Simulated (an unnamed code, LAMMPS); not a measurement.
# A ladder of settings on glassy 48SiO2-22Al2O3-15ZnO-15BaO (mol %) (126 atoms), part 2 of 3

Aim: see how far forces, energy, pressure and gap of glassy 48SiO2-22Al2O3-15ZnO-15BaO (mol %) (126 atoms) move when the settings change, and what each change costs. A setting counts as converged where the r.m.s. difference of forces stays under 1 % of the r.m.s. force.

unnamed code; Kohn-Sham DFT, PBE, PAW (set soft_2), plane waves.

The cell: 19 Si, 18 Al, 6 Zn, 6 Ba and 77 O. The quench rate of 10 K/ps is many orders above laboratory rates. The network of bonds at the start is that of the classical potential that made the cell. Only the Γ point is sampled in the main run, in a cell whose shortest periodic width is 12 Å. The levels lack spin–orbit coupling.

So far. Step 3 (Plane-wave single point): The r.m.s. force component of 0.82 eV/Å and the pressure of 7.9 GPa set the scale for the differences below.

### Step 4. Functional HSE06

HSE06 mixes in a quarter of exact exchange at short range, which counters self-interaction, at a higher cost.

This step: Kohn-Sham DFT, HSE06, PAW (set soft_2), plane waves (unnamed code).

File input.yaml:

```yaml
crystal:
  lattice:
    - [11.81727, 0.0, 0.0]
    - [0.0, 11.81727, 0.0]
    - [0.0, 0.0, 11.81727]
  atoms:
    [... the 126 atom lines of step 3 ...]
kpoints:
  mp_grid: { grid: [1, 1, 1] }
hamiltonian:
  xc: hse06
scf:
  occupations: { method: fermi_dirac, width: 0.025 }
output:
  forces: true
  stress: true
  populations: true
  dos:
    method: { smearing: { sigma: 0.08 } }
    de: 0.1
    projected: { site_lists: { Al: [Al], Ba: [Ba], O: [O], Si: [Si], Zn: [Zn] } }
  eigenvalues: true
```

On the command line:

```bash
$ dft run input.yaml --threads 8 --pin off --max-ram 15872MiB --backend cpu --events-out ev --progress --plain --runs-dir out
```

Output:

```text
Warning: output.stress: scf.convergence.dr2_threshold = 1e-7 eV (the SCF's general default) is looser than the 1.6e-9 eV advised for a printed stress (1e-10 eV for each atom of the cell: 126, of which 16 are counted). What an SCF threshold leaves in a stress goes as its square root, and in the free energy as the threshold itself, and one threshold admits the most on a small cell: [...]
Warning: output.stress: scf.exx.energy_threshold = 1e-6 eV is looser than the 1.6e-7 eV advised for a stress under a hybrid functional (1e-8 eV for each atom of the cell: 126, of which 16 are counted). Every SCF of the exchange loop can meet its threshold on dr2 while the loop round them stops early: [...]
[...]
Crystal: 126 atoms, lattice volume = 1650.257 Å³
Basis set: ecut = 420 eV, 32231 PW (Γ), exchange–correlation on 160×160×160 points (8 copies of the dense FFT grid, shifted against one another)
Bands: 488, of which v1, the nominal top of the filled ones, is band 362 counted from 1 (361 counted from 0)
Symmetry: 1 space group operations
[...]
k-points: 1
[...]
SCF iter   1: F=—  HF=-121203.137203 eV  |F-HF|=—  |Δ(HF+E_count)|=         —  Δρ=2.24e-3  dr2=1.17e-1  ethr=1.77e-3  ⟨swp⟩=14.0  Hψ=3648  notcnv=0  reapply=1
[...]
SCF iter   4: F=-121203.208135 eV  HF=-121203.208292 eV  |F-HF|=1.58e-4  |Δ(HF+E_count)|=   4.24e-3  Δρ=2.96e-4  dr2=1.02e-3  ethr=4.43e-7  ⟨swp⟩=7.0  Hψ=1205  notcnv=0  defer=1
SCF 1 stopped early in 4 iterations: F = -121203.208135 eV  dr2 = 1.02e-3
[...]
Exchange kernel: α = 0.2500, screened, ω = 0.2079 Å⁻¹, Wigner–Seitz truncation, v(0) = 974.3100 eV·Å³, q-mesh 1×1×1, nearest image of the exchange supercell L = 11.82 Å, pair-density grid 60×60×60, without the augmentation charges, whose exchange is taken in its separable form (sized by the pseudopotential files, [...]
Frozen-core exchange: fock
SCF iter   1: F=—  HF=-121243.969959 eV  |F-HF|=—  |Δ(HF+E_count)|=         —  Δρ=9.95e-3  dr2=1.13e0  ethr=1.41e-6  ⟨swp⟩=20.0  Hψ=3168  notcnv=15
[...]
SCF iter   6: F=—  HF=-121243.828154 eV  |F-HF|=—  |Δ(HF+E_count)|=   7.97e-3  Δρ=3.88e-4  dr2=1.68e-3  ethr=8.79e-8  ⟨swp⟩=10.0  Hψ=1701  notcnv=0  defer=8
SCF iter   7: F=-121243.827494 eV  HF=-121243.827519 eV  |F-HF|=2.54e-5  |Δ(HF+E_count)|=   6.35e-4  Δρ=5.88e-5  dr2=6.12e-5  ethr=8.79e-8  ⟨swp⟩=4.0  Hψ=1274  notcnv=0
SCF 2 stopped early in 7 iterations: F = -121243.827494 eV  dr2 = 6.12e-5
  Residual-converged pass: ⟨swp⟩=4.0  Hψ=1478  notcnv=0  max |occ|·‖R‖ = 4.3e-6 eV (tolerance 6.7e-6 eV)  dr2=6.21e-5  dr2_onsite=6.74e-6  max |Δocc| = 0.0e0
[...]
hybrid outer 1: dexx = +2.914e-1 eV, tail = 5.17e-4 eV
[...]
Frozen-core exchange: fock
SCF iter   1: F=—  HF=-121243.821604 eV  |F-HF|=—  |Δ(HF+E_count)|=         —  Δρ=4.82e-5  dr2=3.48e-5  ethr=3.57e-7  ⟨swp⟩=20.0  Hψ=1696  notcnv=9
[...]
SCF iter   5: F=—  HF=-121243.821616 eV  |F-HF|=—  |Δ(HF+E_count)|=   2.00e-7  Δρ=2.62e-6  dr2=8.68e-8  ethr=7.66e-12  ⟨swp⟩=6.0  Hψ=1531  notcnv=0  defer=39
SCF iter   6: F=-121243.821616 eV  HF=-121243.821616 eV  |F-HF|=2.79e-9  |Δ(HF+E_count)|=   1.45e-8  Δρ=4.65e-7  dr2=2.93e-9  ethr=7.66e-12  ⟨swp⟩=8.0  Hψ=1249  notcnv=0  defer=25
SCF 3 converged in 6 iterations: F = -121243.821616 eV  dr2 = 2.93e-9
[...]
hybrid outer 2: dexx = +6.037e-6 eV, tail = 6.78e-8 eV, Δε = 4.55e-3 eV (about 6.92e-5 eV left of the loop's levels), ΔF = 9.69e-3 eV/Å (tail 8.13e-4)
hybrid SCF converged: 2 outer / 13 inner (+4 warm-up), last move |dexx| = 6.04e-6 eV, tail = 6.78e-8 eV
Stability not checked: this state was not tested for a lower state beside it, because the functional holds exact exchange (a hybrid, or Hartree-Fock), whose exchange loop this test does not read (fock_operator; see scf.lower_state_search)
Free energy (F): -121243.821615 eV
Frozen-core exchange: fock
[...]
Internal energy: -121243.821615 eV  (E = F + TS)
E sigma→0 (E₀):  -121243.821615 eV
Fermi energy:    6.425912 eV
[...]
Σ components = -121243.821615   (vs F -121243.821615, Δ=0.00e0)
--- Forces (eV/Å), atoms counted from 1 ---
  atom   1  Si     0.44241596     0.50788463     1.59030994
  atom   2  Si     0.04189127     0.01062735    -0.74661294
  atom   3  Si    -0.89069955     1.00470676    -0.18990704
  atom   4  Si     0.48285535     0.09776962    -0.44622409
[...]
atom 126  O     -0.95914766     1.33693642     0.01391140
  max |Σ_I F_I| component: 5.29e-4 eV/Å
--- Stress (GPa, compression-positive) ---
        3.226532       0.213204       0.020439
        0.213201       4.236379      -0.260606
        0.020444      -0.260614       2.709889
  P = ⅓ Tr σ = 3.3909 GPa (33.909 kbar)
--- Band table (eV) ---
[...]
--- Löwdin populations: 126 sites ---
  site symbol       q [e]
     0     Si      2.2045
     1     Si      2.2317
     2     Si      2.2151
[...]
125      O      6.8680
  spilling = 0.011195 (of n_electrons = 724.000000)
```

Wall time 20 min (8 threads of Arm Neoverse N1, shared host); peak memory 6.8 GiB; 87 min of CPU time.

The program notes that the exchange threshold is loose for the stress and the SCF threshold is loose for the stress.

Forces differ from the reference by 154 meV/Å r.m.s., 19 % of their size; the pressure by -4.5 GPa and the gap by +1.7 eV. It took 20 min and 17 cycles; the reference's time can't be set against it, since the two runs asked for unlike analyses.

The run gave:

* free energy: -121243.8216 eV
* free energy per atom: -962.2526 eV/atom
* SCF cycles: 17
* pressure: 3.391 GPa
* r.m.s. force component: 0.7291 eV/Å
* longest force: 2.865 eV/Å
* Fermi energy: 6.426 eV
* gap (highest filled to lowest empty level): 5.088 eV
* spilling of the projection: 0.0112

Length of the force by element:

```
element  coordination  atoms  mean length of the force (eV/Å)  spread  least   most
     Al           all     18                            0.933   0.385  0.235   1.63
     Ba           all      6                            0.432   0.167  0.145  0.641
      O           all     77                             1.12   0.485  0.115   2.41
     Si           all     19                             1.63   0.578  0.665   2.86
     Zn           all      6                             1.20   0.503  0.310   1.92
```

Löwdin charges by element (they lack the spilled electrons, 0.064 e an atom on average):

```
element  coordination  atoms  mean charge (e)  spread  least    most
     Al           all     18             1.35   0.039   1.29    1.42
     Ba           all      6             1.91  0.0211   1.90    1.96
      O           all     77           -0.919  0.0719  -1.15  -0.808
     Si           all     19             1.77  0.0279   1.73    1.84
     Zn           all      6             1.56  0.0195   1.54    1.59
```

Density of states as counts of states in windows of 1 eV (from the Fermi level), total and the larger projections:

| from (eV) | to (eV) | total | O p | Zn d |
| --- | --- | --- | --- | --- |
| -14 | -13 | 20.9 | 2.1 | 0.0 |
| -13 | -12 | 3.5 | 2.4 | 0.0 |
| -12 | -11 | 11.9 | 8.2 | 0.2 |
| -11 | -10 | 20.2 | 13.9 | 1.3 |
| -10 | -9 | 45.6 | 24.5 | 14.1 |
| -9 | -8 | 72.4 | 34.4 | 29.2 |
| -8 | -7 | 59.2 | 42.9 | 6.7 |
| -7 | -6 | 64.2 | 53.2 | 2.8 |
| -6 | -5 | 79.5 | 71.2 | 1.9 |
| -5 | -4 | 86.0 | 79.7 | 1.5 |
| -4 | -3 | 63.3 | 59.3 | 1.4 |
| -3 | -2 | 14.1 | 13.2 | 0.4 |
| -2 | 2 | 0.0 | 0.0 | 0.0 |
| 2 | 3 | 2.0 | 0.1 | 0.0 |
| 3 | 4 | 9.4 | 0.5 | 0.0 |
| 4 | 5 | 31.1 | 1.8 | 0.0 |

The curve was stored every 0.100 eV, coarse against its broadening of 0.08 eV, so these counts are rough.

Between -26 and -14 eV lie 171 more states.

The levels nearest the highest filled one (over half full), pooled over k-points and spins:

```
level less the highest filled one (eV)  occupation
                                -0.358           2
                                -0.231           2
                                -0.204           2
                                -0.176           2
                               -0.0543           2
                                     0           2
                                  5.09           0
                                  6.01           0
                                  6.21           0
                                  6.34           0
                                  6.39           0
                                  6.51           0
```

### Step 5. Cutoff 500 eV

A higher cutoff tests whether the basis of the reference is converged. It goes from 420 to 500 eV.

This step: Kohn-Sham DFT, PBE, PAW (set soft_2), plane waves (unnamed code).

input.yaml: that of step 4 with these lines changed.

```diff
@@ -10,3 +10,3 @@
 hamiltonian:
-  xc: hse06
+  xc: pbe
 scf:
@@ -16,3 +16,3 @@
   stress: true
-  populations: true
+  populations: intrinsic
   dos:
@@ -22 +22,3 @@
   eigenvalues: true
+basis:
+  ecutwfc: "500 eV"
```

Output:

```text
[...]
Crystal: 126 atoms, lattice volume = 1650.257 Å³
Basis set: ecut = 500 eV, 41923 PW (Γ), exchange–correlation on 180×180×180 points (8 copies of the dense FFT grid, shifted against one another)
Bands: 488, of which v1, the nominal top of the filled ones, is band 362 counted from 1 (361 counted from 0)
Symmetry: 1 space group operations
[...]
k-points: 1
[...]
SCF iter   1: F=—  HF=-121203.697118 eV  |F-HF|=—  |Δ(HF+E_count)|=         —  Δρ=2.22e-3  dr2=1.13e-1  ethr=1.77e-3  ⟨swp⟩=6.0  Hψ=2164  notcnv=0  defer=103
[...]
SCF iter   9: F=—  HF=-121203.689072 eV  |F-HF|=—  |Δ(HF+E_count)|=   7.65e-7  Δρ=3.55e-6  dr2=2.38e-7  ethr=2.29e-10  ⟨swp⟩=2.0  Hψ=664  notcnv=0  defer=120
SCF iter  10: F=-121203.689072 eV  HF=-121203.689072 eV  |F-HF|=3.31e-8  |Δ(HF+E_count)|=   1.28e-7  Δρ=2.21e-6  dr2=7.05e-8  ethr=1.38e-11  ⟨swp⟩=19.0  Hψ=4017  notcnv=0
SCF 1 converged in 10 iterations: F = -121203.689072 eV  dr2 = 7.05e-8
[...]
SCF converged after 10 iterations
Free energy (F): -121203.689072 eV
[...]
Internal energy: -121203.689072 eV  (E = F + TS)
E sigma→0 (E₀):  -121203.689072 eV
Fermi energy:    6.819071 eV
[...]
Σ components = -121203.689072   (vs F -121203.689072, Δ=0.00e0)
--- Forces (eV/Å), atoms counted from 1 ---
  atom   1  Si     0.36961544     0.38311353     1.46326493
  atom   2  Si     0.06306876     0.06991064    -0.65196733
  atom   3  Si    -0.87356043     1.01723454    -0.14920108
  atom   4  Si     0.37329516     0.15042881    -0.26656638
[...]
atom 126  O     -1.28038720     1.73746452    -0.02692296
  max |Σ_I F_I| component: 1.14e-4 eV/Å
--- Stress (GPa, compression-positive) ---
        7.737672       0.124550       0.098347
        0.124547       8.831030      -0.334976
        0.098353      -0.334983       7.196170
  P = ⅓ Tr σ = 7.9216 GPa (79.216 kbar)
--- Band table (eV) ---
[...]
--- intrinsic populations: 126 sites ---
  site symbol       q [e]
     0     Si      2.2795
     1     Si      2.3116
     2     Si      2.2949
[...]
125      O      6.9304
  spilling = 0.000000 (of n_electrons = 724.000000)
```

Wall time 57 s (8 threads); peak memory 3.2 GiB.

Forces differ from the reference by 0.78 meV/Å r.m.s., 0.095 % of their size, well within a tolerance of 1 %; the energy by -3.3 meV/atom.

### Step 6. Support functions low

The cell is solved in localised support functions.

This step: Kohn-Sham DFT, PBE, PAW (set soft_2), localised support functions (low) (unnamed code).

input.yaml, the sections that differ from step 5:

```yaml
scf:
  occupations: { method: fermi_dirac, width: 0.025 }
  eigensolver: { kind: { support_functions: { accuracy: low } } }
  max_iter: 150
output:
  forces: true
  stress: true
  populations: true
  dos:
    method: { smearing: { sigma: 0.08 } }
    de: 0.1
    projected: { site_lists: { Al: [Al], Ba: [Ba], O: [O], Si: [Si], Zn: [Zn] } }
  eigenvalues: true
# crystal, kpoints, hamiltonian: as in step 5
# basis: removed
```

Output:

```text
Warning: scf.eigensolver.kind.support_functions: disabling space-group detection — the functions' gradient is summed over unrotated k-points, so no spatial operation reduces the k-mesh or symmetrises the density; time reversal is kept, so that k and −k are solved as one point where they differ and the mesh holds both, and exact exchange and, on two spinor components, a DFT+U term hold to it where the run has them: [...]
settings of this run that can trade accuracy for cost: scf.eigensolver.kind.support_functions; scf.eigensolver.kind.support_functions.accuracy: low [...]
[...]
Crystal: 126 atoms, lattice volume = 1650.257 Å³
Basis set: ecut = 420 eV, 32231 PW (Γ), exchange–correlation on 180×180×180 points (8 copies of the dense FFT grid, shifted against one another)
Bands: 435, of which v1, the nominal top of the filled ones, is band 362 counted from 1 (361 counted from 0)
Symmetry: 1 space group operations
k-points: 1
[...]
SCF iter   1: F=—  HF=-121184.858673 eV  |F-HF|=—  |Δ(HF+E_count)|=         —  Δρ=1.14e-1  dr2=2.13e2  ethr=1.00e-1
[...]
SCF iter  16: F=—  HF=-121203.829367 eV  |F-HF|=—  |Δ(HF+E_count)|=   4.21e-3  Δρ=3.36e-5  dr2=1.37e-5  ethr=6.69e-9  κ⁻¹=3.0e-4(r=7)
SCF iter  17: F=-121203.832784 eV  HF=-121203.832791 eV  |F-HF|=7.13e-6  |Δ(HF+E_count)|=   3.42e-3  Δρ=1.62e-5  dr2=4.39e-6  ethr=1.89e-9
SCF 1 converged in 17 iterations: F = -121203.885574 eV  dr2 = 4.39e-6
[...]
output.dos: on the support functions the solved levels are converged up to 5.398 eV from the Fermi level, so that the curves end at 4.857 eV, below the run's highest bands: a larger scf.n_extra_bands or scf.max_iter (beside forces or a stress its default or more) can extend them
SCF converged after 17 iterations
[...]
Free energy (F): -121203.885574 eV
[...]
Internal energy: -121203.885574 eV  (E = F + TS)
E sigma→0 (E₀):  -121203.885574 eV
Fermi energy:    6.818958 eV
[...]
Σ components = -121203.885574   (vs F -121203.885574, Δ=0.00e0)
--- Forces (eV/Å), atoms counted from 1 ---
  atom   1  Si     0.37052636     0.38394956     1.46344584
  atom   2  Si     0.06364015     0.06941039    -0.65244269
  atom   3  Si    -0.87394546     1.01836635    -0.14920646
  atom   4  Si     0.37245263     0.15008776    -0.26714888
[...]
atom 126  O     -1.27995165     1.73651871    -0.02612444
  max |Σ_I F_I| component: 1.77e-3 eV/Å
--- Stress (GPa, compression-positive) ---
        7.732286       0.124795       0.099281
        0.124792       8.826178      -0.334325
        0.099285      -0.334333       7.190887
  P = ⅓ Tr σ = 7.9165 GPa (79.165 kbar)
--- Band table (eV) ---
[...]
--- Löwdin populations: 126 sites ---
  site symbol       q [e]
     0     Si      2.2645
     1     Si      2.2956
     2     Si      2.2779
[...]
125      O      6.8363
  spilling = 0.011291 (of n_electrons = 724.000000)
[...]
```

Elapsed: 4.7 min, on 8 threads; peak memory 4.6 GiB.

The program notes that the band table was not solved further than the SCF left it and it switched symmetry off.

Keys that differ from the reference: support_functions.accuracy = "low" and scf.max_iter = 150.

Forces differ from the reference by 0.90 meV/Å r.m.s., 0.11 % of their size, well within a tolerance of 1 %; the energy by -4.9 meV/atom. It took 4.7 min and 17 cycles; the reference's time can't be set against it, since the two runs asked for unlike analyses.

### Step 7. K-mesh 2×2×2

Large cells are often run on few k-points; this run checks whether the reference had enough.

This step: Kohn-Sham DFT, PBE, PAW (set soft_2), plane waves (unnamed code).

input.yaml, the sections that differ from step 6:

```yaml
kpoints:
  mp_grid: { grid: [2, 2, 2] }
scf:
  occupations: { method: fermi_dirac, width: 0.025 }
output:
  forces: true
  stress: true
  populations: true
  dos:
    method: { smearing: { sigma: 0.1 } }
    de: 0.1
    projected: { site_lists: { Al: [Al], Ba: [Ba], O: [O], Si: [Si], Zn: [Zn] } }
  eigenvalues: true
# crystal, hamiltonian: as in step 6
```

Output:

```text
[...]
Crystal: 126 atoms, lattice volume = 1650.257 Å³
Basis set: ecut = 420 eV, 32231 PW (Γ), exchange–correlation on 160×160×160 points (8 copies of the dense FFT grid, shifted against one another)
Bands: 488, of which v1, the nominal top of the filled ones, is band 362 counted from 1 (361 counted from 0)
Symmetry: 1 space group operations
[...]
k-points: 8
[...]
SCF iter   1: F=—  HF=-121203.342415 eV  |F-HF|=—  |Δ(HF+E_count)|=         —  Δρ=2.02e-3  dr2=1.12e-1  ethr=1.77e-3  ⟨swp⟩=6.2  Hψ=17685  notcnv=0  defer=762
[...]
SCF iter   9: F=—  HF=-121203.338942 eV  |F-HF|=—  |Δ(HF+E_count)|=   6.82e-7  Δρ=3.13e-6  dr2=1.65e-7  ethr=2.25e-10  ⟨swp⟩=2.0  Hψ=5192  notcnv=0  defer=952
SCF iter  10: F=-121203.338942 eV  HF=-121203.338942 eV  |F-HF|=5.06e-9  |Δ(HF+E_count)|=   8.14e-8  Δρ=1.84e-6  dr2=5.03e-8  ethr=1.38e-11  ⟨swp⟩=18.8  Hψ=29067  notcnv=0
SCF 1 converged in 10 iterations: F = -121203.338942 eV  dr2 = 5.03e-8
[...]
SCF converged after 10 iterations
Free energy (F): -121203.338942 eV
[...]
Internal energy: -121203.338942 eV  (E = F + TS)
E sigma→0 (E₀):  -121203.338942 eV
Fermi energy:    6.842156 eV
[...]
Σ components = -121203.338942   (vs F -121203.338942, Δ=0.00e0)
--- Forces (eV/Å), atoms counted from 1 ---
  atom   1  Si     0.36689730     0.38413994     1.46389642
  atom   2  Si     0.05852640     0.06821581    -0.65015963
  atom   3  Si    -0.87576158     1.01442375    -0.14844137
  atom   4  Si     0.37336878     0.15183914    -0.26523990
[...]
atom 126  O     -1.28017226     1.73799839    -0.02775557
  max |Σ_I F_I| component: 2.05e-4 eV/Å
--- Stress (GPa, compression-positive) ---
        7.727389       0.124697       0.098214
        0.124694       8.825753      -0.334272
        0.098220      -0.334279       7.191246
  P = ⅓ Tr σ = 7.9148 GPa (79.148 kbar)
--- Band table (eV; the first three rows and the last of 8) ---
[...]
--- Löwdin populations: 126 sites ---
  site symbol       q [e]
     0     Si      2.2639
     1     Si      2.2950
     2     Si      2.2778
[...]
125      O      6.8367
  spilling = 0.011253 (of n_electrons = 724.000000)
```

Elapsed: 8 min, on 8 threads; peak memory 12 GiB.

The program notes that it cut back its work space to fit the memory limit.

Forces differ from the reference by 1.9 meV/Å r.m.s., 0.23 % of their size, well within a tolerance of 1 %; the energy by -0.55 meV/atom. It took 8 min and 10 cycles; the reference's time can't be set against it, since the two runs asked for unlike analyses.

(Continued in part 3 of 3.)

[Logs are printed without paths, hosts, clocks, repeated set-up lines and the standing remarks that a program may print on its own settings, such as how far it seeks lower states.]

[Hosts, paths, dates, database ids (printed as entryN), source tags and the programs' standing remarks are cut or masked in the printed files.]
